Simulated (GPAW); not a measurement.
```
Quasiparticle gap of CaI2 (1T monolayer) in GPAW
1.0
     4.36248    0.00000    0.00000
    -2.18124    3.77802    0.00000
     0.00000    0.00000   14.70000
Ca I
1 2
Direct
  0.00000 0.00000 0.50000
  0.33333 0.66667 0.61900
  0.66667 0.33333 0.38100
# method: DFT, LDA, plane waves, PAW (and 1 further level or step)
# program: GPAW 26.7.0
# settings of one run: cutoff 550 eV, GPAW PAW setups 1.2.1 data release, 6×6×1 k-mesh
# notes: Values taken over the cell’s volume include its vacuum. The start is a generated structure, not a measured one. Limits: no spin-orbit coupling. Bands and cutoff are finite, so the gap is not at the basis limit. The miss can reach some tenths of an eV and take either sign; the mesh is an error of its own.
# LDA gap: 3.59 eV, indirect
# G0W0 gap on the mesh: 6.46 eV
# GW settings: 6×6×1 mesh, 182 bands, screening to 48 eV, full frequency, Hilbert transform
# known limits: not at the basis limit; no spin-orbit coupling
```

Measured cost of this study's runs, whether or not they are used above (GPAW, LDA, CaI2, 3 atoms), on shared hosts:

| run | k-mesh | cutoff | bands | screening cutoff | frequencies | hardware | wall time |
| --- | --- | --- | --- | --- | --- | --- | --- |
| relaxation | 6×6×1 | 550 eV | – | – | – | 8 MPI ranks of Arm Neoverse V1 | 19 s |
| SCF | 9×9×1 | 450 eV | – | – | – | 8 MPI ranks of Arm Neoverse V1 | 8.2 s |
| bands | – | 450 eV | – | – | – | 8 MPI ranks of Arm Neoverse V1 | 11 s |
| states at fixed density | 6×6×1 | 450 eV | 403 | – | – | 7 MPI ranks of Arm Neoverse V1 | 2.5 min |
| G0W0 | 6×6×1 | 450 eV | 182 | 48 eV | full frequency | 8 MPI ranks of Arm Neoverse V1 | 72 s |

Each time is that of one step. Some steps read the files of earlier runs, which need not all be listed here.

[Paths, hosts, dates, memory and timing lines, banners, echoed tables and standing remarks are left out of the program output.]

[Logs are printed without paths, hosts, clocks, repeated set-up lines and the standing remarks that a program may print on its own settings, such as how far it seeks lower states.]

[Runs of the session that timed out or met a known fault of the program may be left out.]

[Hosts, paths, dates, database ids (printed as entryN), source tags and the programs' standing remarks are cut or masked in the printed files.]
